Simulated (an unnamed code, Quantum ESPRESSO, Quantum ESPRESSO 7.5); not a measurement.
**graphene, 3 layers, AB stacking: response to a perpendicular field**

Aim: how graphene, 3 layers, AB stacking screens a field along its normal, and what the field does to its bands.

Main program and level: Quantum ESPRESSO 7.5; plane-wave DFT, LDA, GBRV ultrasoft pseudopotentials (geometry and cross-check by the unnamed code with PAW datasets; geometry under PBE-D3(BJ)).

## Step 1: The structure

The cell holds 6 atoms: 6 C. Its edges and angles: a = 2.467 Å, b = 2.467 Å, c = 23.600 Å, α = 90.0°, β = 90.0°, γ = 120.0°. It derives from C. Vacuum lies along c.

## Step 2: Geometry from the unnamed code

A relaxation in the unnamed code fixes the structure of this slab for the runs on it.

File input.yaml:

```yaml
crystal:
  lattice:
    - [2.467, 0.0, 0.0]
    - [-1.2335, 2.1364846711, 0.0]
    - [0.0, 0.0, 23.6]
  atoms:
    - { symbol: C, position: [0.6666666667, 0.3333333333, 0.3601694915] }
    - { symbol: C, position: [0.3333333333, 0.6666666667, 0.3601694915] }
    - { symbol: C, position: [0.0, 0.0, 0.5] }
    - { symbol: C, position: [0.6666666667, 0.3333333333, 0.5] }
    - { symbol: C, position: [0.6666666667, 0.3333333333, 0.6398305085] }
    - { symbol: C, position: [0.3333333333, 0.6666666667, 0.6398305085] }
kpoints:
  mp_grid: { grid: [12, 12, 1] }
hamiltonian:
  xc: pbe
  dispersion: d3bj
scf:
  occupations: { method: fermi_dirac, width: 0.05 }
  convergence: { dr2_threshold: 1.0e-08 }
efield:
  axis: 3
  dipole_correction: true
  ramp_position: 0.97
  ramp_width: 0.04
relax:
  f_tol: 0.01
  cell: { fix: [c, alpha, beta] }
output:
  write_potential: true
  write_density: true
  volumetric_format: npy
```

Command:

```sh
$ dft run input.yaml --threads 2 --pin off --max-ram 4096MiB --backend cpu --events-out ev --progress --plain --runs-dir out
```

Numbers of over 12 decimals in the logs are rounded to 6 here.

Log:

```text
Warning: relax.cell: scf.convergence.dr2_threshold = 1e-8 eV is looser than the 6e-10 eV advised for a relaxation that steers and ends on the stress (1e-10 eV for each atom of the cell: 6). What an SCF threshold leaves in a stress goes as its square root, and in the free energy as the threshold itself, and one threshold admits the most on a small cell: [figures from the program's tests cut] Set scf.convergence.dr2_threshold to 6e-10 eV or tighter. The threshold is an SCF's pass mark: one that does not reach it within its budget of iterations ends unconverged, or closes short of it on a stop that the run arms, and scf.convergence.dr2_threshold's page says what that costs each kind of run
Engine: dft, aarch64-unknown-linux-gnu
Pseudopotentials: kind: paw
Pseudopotential: C, paw, valence charge 4, recommended cutoff 420 eV (normal), C.paw
Functional definition: PBE
  parameter kappa = 0.804
  parameter beta = 0.066725
  exchange = pbe_x(kappa = kappa, mu = beta*pi^2/3)
  correlation = pbe_c(beta = beta)
Crystal: 6 atoms, lattice volume = 124.389 Å³
Basis set: ecut = 420 eV, 2341 PW (Γ), exchange–correlation on 36×36×320 points (8 copies of the dense FFT grid, shifted against one another)
Bands: 18, of which v1, the nominal top of the filled ones, is band 12 counted from 1 (11 counted from 0)
Symmetry: 6 space group operations
k-points: 19 of 144 (time reversal used)
Non-local potential: C, projectors of the file, l = 0: 2, l = 1: 2, l = 2: 1
PAW form: soft (Blöchl's): semilocal exchange-correlation on the pseudo side does not see the compensation charge
PAW one-centre angular grid: C, 110 points (default); XC on 64 Gauss nodes
Initial density: superposition of atomic densities (neutral atoms: chi_scale 0, normalization atom), corrected by the library's trained network
Initial wavefunctions: pseudopotential atomic-orbital guess
Functional: x = pbe(κ = 0.804, μ = 0.219515), c = pbe(β = 0.066725)
SCF iter   1: F=—  HF=-1506.376772 eV  |F-HF|=—  |Δ(HF+E_count)|=         —  Δρ=2.11e-3  dr2=6.90e-3  ethr=1.77e-3  p=0.000 e·Å  D=6.28e-5 V/Å  ΔV_dip=-0.00 eV  dr2_dipole=2.62e-7  V_vac-E_F(+/−)=4.59/4.59 eV  ⟨swp⟩=7.7  Hψ=2140  notcnv=0
efield: sawtooth ramp at fractional position 0.9700 (set: `efield.ramp_position`, or a place that a band, a saddle search or an elastic batch's reference lends), width 0.0400; the density the first Hamiltonian is built on has a dipole p = 0.000 e·Å; the dipole correction subtracts the counter field D = 6.28e-5 V/Å, which shifts the + side's vacuum level by -0.00 eV against the − side's; the planar-averaged density in the ramp window peaks in size at 3.3e-5 e/Å³
preconditioner: auto → LDOS  [metal: Δε(μ)=0.036 eV  Ē_g=15.100 eV  σ=0.050 eV  W_gap=0.17  n_scr=14 (ndim 8)  ℏωp=16.3 eV  f_vac=0.570  D(μ)=0.53/eV (n_scr^D=6)  β→1.0]
SCF iter   2: F=—  HF=-1506.378315 eV  |F-HF|=—  |Δ(HF+E_count)|=   1.54e-3  Δρ=6.19e-4  dr2=1.13e-3  ethr=2.88e-5  p=-0.000 e·Å  D=-5.55e-6 V/Å  ΔV_dip=0.00 eV  dr2_dipole=6.95e-8  V_vac-E_F(+/−)=4.23/4.23 eV  ⟨swp⟩=3.2  Hψ=858  notcnv=0  defer=19
SCF iter   3: F=—  HF=-1506.378100 eV  |F-HF|=—  |Δ(HF+E_count)|=   2.14e-4  Δρ=2.51e-4  dr2=1.52e-4  ethr=4.73e-6  p=0.000 e·Å  D=2.49e-5 V/Å  ΔV_dip=-0.00 eV  dr2_dipole=2.13e-8  V_vac-E_F(+/−)=4.31/4.31 eV  ⟨swp⟩=2.3  Hψ=585  notcnv=0  defer=19
SCF iter   4: F=—  HF=-1506.378089 eV  |F-HF|=—  |Δ(HF+E_count)|=   1.17e-5  Δρ=5.24e-5  dr2=5.95e-6  ethr=6.35e-7  p=0.000 e·Å  D=7.99e-6 V/Å  ΔV_dip=-0.00 eV  dr2_dipole=3.17e-9  V_vac-E_F(+/−)=4.30/4.30 eV  ⟨swp⟩=2.4  Hψ=569  notcnv=0  defer=19
SCF iter   5: F=—  HF=-1506.378088 eV  |F-HF|=—  |Δ(HF+E_count)|=   5.74e-7  Δρ=3.32e-5  dr2=1.24e-6  ethr=2.48e-8  p=0.000 e·Å  D=3.39e-6 V/Å  ΔV_dip=-0.00 eV  dr2_dipole=4.58e-10  V_vac-E_F(+/−)=4.29/4.29 eV  ⟨swp⟩=2.0  Hψ=583  notcnv=0  defer=19
SCF iter   6: F=—  HF=-1506.378088 eV  |F-HF|=—  |Δ(HF+E_count)|=   1.32e-9  Δρ=4.88e-6  dr2=2.56e-8  ethr=5.16e-9  p=0.000 e·Å  D=2.05e-6 V/Å  ΔV_dip=-0.00 eV  dr2_dipole=8.92e-11  V_vac-E_F(+/−)=4.29/4.29 eV  ⟨swp⟩=2.0  Hψ=509  notcnv=0  defer=19
SCF iter   7: F=-1506.378088 eV  HF=-1506.378088 eV  |F-HF|=1.21e-8  |Δ(HF+E_count)|=   1.67e-7  Δρ=8.44e-7  dr2=5.07e-10  ethr=4.17e-11  p=0.000 e·Å  D=1.20e-6 V/Å  ΔV_dip=-0.00 eV  dr2_dipole=3.78e-12  V_vac-E_F(+/−)=4.29/4.29 eV  ⟨swp⟩=8.6  Hψ=2000  notcnv=0
SCF 1 converged in 7 iterations: F = -1506.378088 eV  dr2 = 5.07e-10
  greatest PAW one-centre occupation: 0.672 electrons in one spin orbital (limit 2), on the C atom at site 3 (counted from 0), in its partial waves of l = 0
relax step   1: F+E_penalty+E_count = -1506.37808839 eV  Δ(F+E_penalty+E_count) = +0.000e0 eV  max|allowed force component| = 2.669e-2 eV/Å  Δτ_max = 0.0000 Å  P = -0.184 GPa  Ω = 124.389 Å³  fix = [c, alpha, beta]  reactions: c +0.229 GPa  (7 SCF iters, accepted)
Crystal: 6 atoms, lattice volume = 124.265 Å³
Initial density: handed on by an earlier stage of this run
Initial wavefunctions: those handed on with the density
SCF iter   1: F=—  HF=-1506.653907 eV  |F-HF|=—  |Δ(HF+E_count)|=         —  Δρ=2.96e-2  dr2=9.23e-1  ethr=3.10e-3  p=0.000 e·Å  D=7.80e-7 V/Å  ΔV_dip=-0.00 eV  dr2_dipole=2.56e-11  V_vac-E_F(+/−)=4.30/4.30 eV  ⟨swp⟩=9.6  Hψ=2178  notcnv=0
efield: sawtooth ramp at fractional position 0.9700 (set: `efield.ramp_position`, or a place that a band, a saddle search or an elastic batch's reference lends), width 0.0400; the density the first Hamiltonian is built on has a dipole p = 0.000 e·Å; the dipole correction subtracts the counter field D = 7.80e-7 V/Å, which shifts the + side's vacuum level by -0.00 eV against the − side's; the planar-averaged density in the ramp window peaks in size at 4.9e-7 e/Å³
preconditioner: auto → LDOS  [metal: Δε(μ)=0.041 eV  Ē_g=15.074 eV  σ=0.050 eV  W_gap=0.20  n_scr=14 (ndim 8)  ℏωp=16.3 eV  f_vac=0.548  D(μ)=0.53/eV (n_scr^D=6)  β→1.0]
SCF iter   2: F=—  HF=-1506.546407 eV  |F-HF|=—  |Δ(HF+E_count)|=   1.07e-1  Δρ=1.37e-2  dr2=6.48e-1  ethr=3.10e-3  p=-0.000 e·Å  D=-5.31e-4 V/Å  ΔV_dip=0.01 eV  dr2_dipole=7.72e-5  V_vac-E_F(+/−)=4.97/4.95 eV  ⟨swp⟩=3.2  Hψ=822  notcnv=0  defer=26
SCF iter   3: F=—  HF=-1506.382846 eV  |F-HF|=—  |Δ(HF+E_count)|=   1.64e-1  Δρ=2.11e-3  dr2=2.06e-2  ethr=2.70e-3  p=0.000 e·Å  D=3.02e-4 V/Å  ΔV_dip=-0.01 eV  dr2_dipole=1.44e-6  V_vac-E_F(+/−)=4.17/4.17 eV  ⟨swp⟩=2.9  Hψ=897  notcnv=0  defer=18
[...]
SCF iter   6: F=—  HF=-1506.380815 eV  |F-HF|=—  |Δ(HF+E_count)|=   8.53e-6  Δρ=1.30e-5  dr2=1.99e-7  ethr=4.45e-8  p=0.000 e·Å  D=9.66e-6 V/Å  ΔV_dip=-0.00 eV  dr2_dipole=9.56e-9  V_vac-E_F(+/−)=4.28/4.28 eV  ⟨swp⟩=2.4  Hψ=531  notcnv=0  defer=10
SCF iter   7: F=—  HF=-1506.380813 eV  |F-HF|=—  |Δ(HF+E_count)|=   2.16e-6  Δρ=2.48e-6  dr2=5.64e-9  ethr=4.17e-11  p=0.000 e·Å  D=2.70e-6 V/Å  ΔV_dip=-0.00 eV  dr2_dipole=7.03e-10  V_vac-E_F(+/−)=4.28/4.28 eV  ⟨swp⟩=7.0  Hψ=2261  notcnv=0
SCF iter   8: F=-1506.380813 eV  HF=-1506.380813 eV  |F-HF|=2.29e-9  |Δ(HF+E_count)|=   8.41e-8  Δρ=6.59e-7  dr2=9.03e-10  ethr=2.35e-11  p=0.000 e·Å  D=1.91e-6 V/Å  ΔV_dip=-0.00 eV  dr2_dipole=2.71e-11  V_vac-E_F(+/−)=4.28/4.28 eV  ⟨swp⟩=6.0  Hψ=1991  notcnv=0
SCF 3 converged in 8 iterations: F = -1506.380813 eV  dr2 = 9.03e-10
relax step   3: F+E_penalty+E_count = -1506.38081281 eV  Δ(F+E_penalty+E_count) = -1.373e-3 eV  max|allowed force component| = 2.054e-3 eV/Å  Δτ_max = 0.0582 Å  P = -0.051 GPa  Ω = 124.246 Å³  energy of the carried Pulay correction = +2.074e-4 eV  fix = [c, alpha, beta]  reactions: c -0.066 GPa  (8 SCF iters, accepted)
[...]
relax step   4: F+E_penalty+E_count = -1506.38088146 eV  Δ(F+E_penalty+E_count) = -6.866e-5 eV  max|allowed force component| = 7.158e-4 eV/Å  Δτ_max = 0.0137 Å  P = -0.015 GPa  Ω = 124.229 Å³  energy of the carried Pulay correction = +2.325e-4 eV  fix = [c, alpha, beta]  reactions: c -0.029 GPa  (6 SCF iters, accepted)
Initial wavefunctions: pseudopotential atomic-orbital guess (no wavefunctions were taken with the density)
iter 1 solved again at ethr=3.84e-7 eV; its pass at ethr=3.10e-3 eV (dr2=9.22e-5 eV) is discarded
SCF iter   1: F=—  HF=-1506.380614 eV  |F-HF|=—  |Δ(HF+E_count)|=         —  Δρ=4.90e-6  dr2=7.74e-9  ethr=3.84e-7  p=0.000 e·Å  D=2.07e-6 V/Å  ΔV_dip=-0.00 eV  dr2_dipole=4.25e-10  V_vac-E_F(+/−)=4.28/4.28 eV  ⟨swp⟩=3.2  Hψ=3158  notcnv=0
efield: sawtooth ramp at fractional position 0.9700 (set: `efield.ramp_position`, or a place that a band, a saddle search or an elastic batch's reference lends), width 0.0400; the density the first Hamiltonian is built on has a dipole p = 0.000 e·Å; the dipole correction subtracts the counter field D = 2.07e-6 V/Å, which shifts the + side's vacuum level by -0.00 eV against the − side's; the planar-averaged density in the ramp window peaks in size at 8.6e-8 e/Å³
eigensolver tolerance schedule: the retry pair's looser diagonalisation over-reported the residual by 11904.36 of it (diagonalisation noise at an unbounded share of the residual, at the tolerance the schedule requests for it); recorded, not acted on — ethr = c·dr2/N_el stays at c = 1.0e-1
preconditioner: auto → LDOS  [metal: Δε(μ)=0.006 eV  Ē_g=15.065 eV  σ=0.050 eV  W_gap=0.03  n_scr=14 (ndim 8)  ℏωp=16.3 eV  f_vac=0.561  D(μ)=0.55/eV (n_scr^D=6)  β→1.0]
SCF iter   2: F=—  HF=-1506.380706 eV  |F-HF|=—  |Δ(HF+E_count)|=   9.18e-5  Δρ=1.94e-6  dr2=4.39e-9  ethr=3.23e-11  p=0.000 e·Å  D=9.18e-7 V/Å  ΔV_dip=-0.00 eV  dr2_dipole=4.16e-12  V_vac-E_F(+/−)=4.28/4.28 eV  ⟨swp⟩=14.9  Hψ=2881  notcnv=0
SCF iter   3: F=-1506.380706 eV  HF=-1506.380706 eV  |F-HF|=8.52e-10  |Δ(HF+E_count)|=   3.35e-9  Δρ=8.71e-7  dr2=6.39e-10  ethr=1.83e-11  p=0.000 e·Å  D=7.62e-7 V/Å  ΔV_dip=-0.00 eV  dr2_dipole=3.73e-12  V_vac-E_F(+/−)=4.28/4.28 eV  ⟨swp⟩=7.1  Hψ=2109  notcnv=0
SCF 5 converged in 3 iterations: F = -1506.380706 eV  dr2 = 6.39e-10
relax step   5: F+E_penalty+E_count = -1506.38070559 eV  Δ(F+E_penalty+E_count) = +1.759e-4 eV  max|allowed force component| = 6.759e-4 eV/Å  Δτ_max = 0.0000 Å  P = -0.015 GPa  Ω = 124.229 Å³  fix = [c, alpha, beta]  reactions: c +0.007 GPa  stress off target by 2.56e-2 GPa on what of the cell is left free  SCF on the basis re-selected at this cell (its energy is not comparable with the rows above)  (3 SCF iters)
basis re-selected at this cell: Δ(F+E_penalty+E_count) = +1.759e-4 eV, ΔP = -0.000 GPa vs the last step (what re-selecting the basis moved, of the pressure what is left beyond the Pulay correction that the steps carried, after the strain that the cell walked since its last selection, with what the two solves' SCF thresholds leave and, on support functions, any second-order correction that the steps lacked; it is no m [...]
WARN: The output density's exchange-correlation potential varies sharply where the density is thin. Do not read a vacuum level from v_tot or v_xc, or from such a field of the output density. On a cell that repeats whose density bears no net charge and no dipole along the vacuum's axis use v_es (v_loc + v_h of the components); under efield.dipole_correction with no amplitude use v_es + v_field, which holds any externa [...]
SCF converged after 3 iterations
Free energy (F): -1506.380706 eV
Harris-Foulkes:  -1506.380706 eV  (|F-HF|=8.52e-10)
Internal energy: -1506.376864 eV  (E = F + TS)
E sigma→0 (E₀):  -1506.378785 eV
Entropy (-TS):   -0.003842 eV (-0.640 meV/atom)
Fermi energy:    0.526615 eV
Dipole field:    D = -0.000003 V/Å  (p = -0.000002 e·Å, saw-weighted, corrected)
Work function:   Φ+ = 4.2790 eV   Φ− = 4.2789 eV
Levels:          The Fermi level and band energies are counted from a zero that moves with the ramp; work functions are not
--- Per-component energies (eV) ---
  E_band       = -206.518750
  E_kinetic    = 545.385920
  E_local      = -14501.169363  (includes V_loc(G=0)·N_el)
  E_nonlocal   = 163.797140
  E_hartree    = 6991.419503
  E_xc         = -287.985223
  E_vxc        = -356.554750  (∫ρ·V_xc dr)
  E_paw        = -596.060158  (= ΣΔE_a)
  E_vpaw       = -40.816391  (= ΣTr[D̂ρ^β])
  E_aug_tail   = 0.000045  (compensation charges beyond the density's cutoff)
  E_efield     = 0.000000  (sawtooth field / dipole correction)
  E_vefield    = 0.000014  (∫n·V_field dr)
  E_ewald      = 6179.019754
  E_disp       = -0.784482  (pairwise vdW)
  E_smearing   = -0.003842  (= −TS)
  E_closure    = -0.000000  (closes the sum)
  Σ components = -1506.380706   (vs F -1506.380706, Δ=0.00e0)
--- Forces (eV/Å), atoms counted from 1 ---
  atom   1  C      0.00000000     0.00000000    -0.00066807
  atom   2  C      0.00000000    -0.00000000     0.00007752
  atom   3  C      0.00000000     0.00000000    -0.00002206
  atom   4  C      0.00000000    -0.00000000    -0.00000797
  atom   5  C      0.00000000     0.00000000     0.00067577
  atom   6  C      0.00000000    -0.00000000    -0.00005596
  max |Σ_I F_I| component: 7.73e-7 eV/Å
--- Stress (GPa, compression-positive) ---
       -0.025596       0.000000       0.000000
       -0.000000      -0.025596      -0.000000
        0.000000      -0.000000       0.006523
  P = ⅓ Tr σ = -0.0149 GPa (-0.149 kbar)
--- Band table (eV; the first three rows and the last of 19) ---
  k-point 0: bands = [... 8 lower, -2.5002, -2.5002, -2.4856, -2.4856, 4.0191, 4.2119, 5.0507, 6.0651, ... 2 higher]
  k-point 1: bands = [... 8 lower, -3.1338, -2.8442, -2.8393, -2.8223, 4.2398, 4.4343, 5.2752, 6.2740, ... 2 higher]
  k-point 2: bands = [... 8 lower, -4.7643, -3.6418, -3.6337, -3.6133, 4.9012, 5.1005, 5.9484, 6.8902, ... 2 higher]
  k-point 18: bands = [... 8 lower, -10.0173, 0.0879, 0.5199, 0.5217, 0.5279, 0.5370, 0.9998, 10.8983, ... 2 higher]
--- Relaxed structure (4 steps of the walk, 4 accepted, 1 SCFs on fresh bases) ---
  F+E_penalty+E_count = -1506.38070559 eV   max|allowed force component| = 6.759e-4 eV/Å   (the final SCF, on the basis selected at the relaxed cell)
  cell:  # Å, volume = 124.2287 Å³
    - [2.465412, 0, 0]
    - [-1.232706, 2.135110, 0]
    - [0, 0, 23.6]
  atoms:
    - { symbol: C, position: [0.666667, 0.333333, 0.356784] }
    - { symbol: C, position: [0.333333, 0.666667, 0.356758] }
    - { symbol: C, position: [-2.4671622769088904e-17, -1.850371707681668e-17, 0.500001] }
    - { symbol: C, position: [0.666667, 0.333333, 0.500001] }
    - { symbol: C, position: [0.666667, 0.333333, 0.643215] }
    - { symbol: C, position: [0.333333, 0.666667, 0.643240] }
```

It took 9.5 s on 2 threads of Arm Neoverse V2, shared host; peak memory 0.45 GiB.

The steps of the relaxation:

```csv
step,energy less that of the first step (eV),largest force component (eV/Å),pressure (GPa),volume (Å³)
1,0.0000,0.0267,-0.18,124.39
2,-0.0014,0.0164,-0.12,124.27
3,-0.0027,0.0021,-0.05,124.25
4,-0.0028,0.0007,-0.01,124.23
5*,-0.0026,0.0007,-0.01,124.23
```

Relaxation steps marked * repeat the geometry before them on a plane-wave basis chosen anew for their cell, so energy and pressure can jump there.

Forces are held to the 6 operations that the run works with; a distortion that breaks them can't arise in this run.

```csv
cell as run,before,after,change
a (Å),2.467,2.465,-0.1 %
b (Å),2.467,2.465,-0.1 %
```

The atoms that moved most (Å, along periodic axes as changes of fractional coordinates times the final cell, across vacuum about the mean position):

```csv
atom,dx,dy,dz,length
C2,0.000,0.000,-0.081,0.081
C6,0.000,0.000,0.080,0.080
C1,0.000,0.000,-0.080,0.080
C5,0.000,0.000,0.080,0.080
```

The relaxed structure:

```xyz
6
Lattice="2.4654 0.0000 0.0000 -1.2327 2.1351 0.0000 0.0000 0.0000 23.6000" Properties=species:S:1:pos:R:3
C     1.2327    0.7117    8.4201
C     0.0000    1.4234    8.4195
C     0.0000    0.0000   11.8000
C     1.2327    0.7117   11.8000
C     1.2327    0.7117   15.1799
C     0.0000    1.4234   15.1805
```

Numbers from this step:

* free energy: -1506.3807 eV
* energy at zero smearing: -1506.3788 eV
* smearing term TS: 0.003842 eV
* Fermi energy: 0.5266 eV
* gap by band count: 0.006241 eV
* symmetry operations: 6
* work function of the upper face: 4.279 eV
* work function of the lower face: 4.279 eV
* dipole along the normal: -1.74e-6 e·Å

(Part 1 of 5 ends here.)

[Logs are printed without paths, hosts, clocks, repeated set-up lines and the standing remarks that a program may print on its own settings, such as how far it seeks lower states.]

[Hosts, paths, dates, database ids (printed as entryN), source tags and the programs' standing remarks are cut or masked in the printed files.]

[Maps of the electrostatic potential energy from the unnamed code leave out the sawtooth potential of an applied field or a dipole correction, so their vacuum need not be flat; planar profiles and work functions include it.]
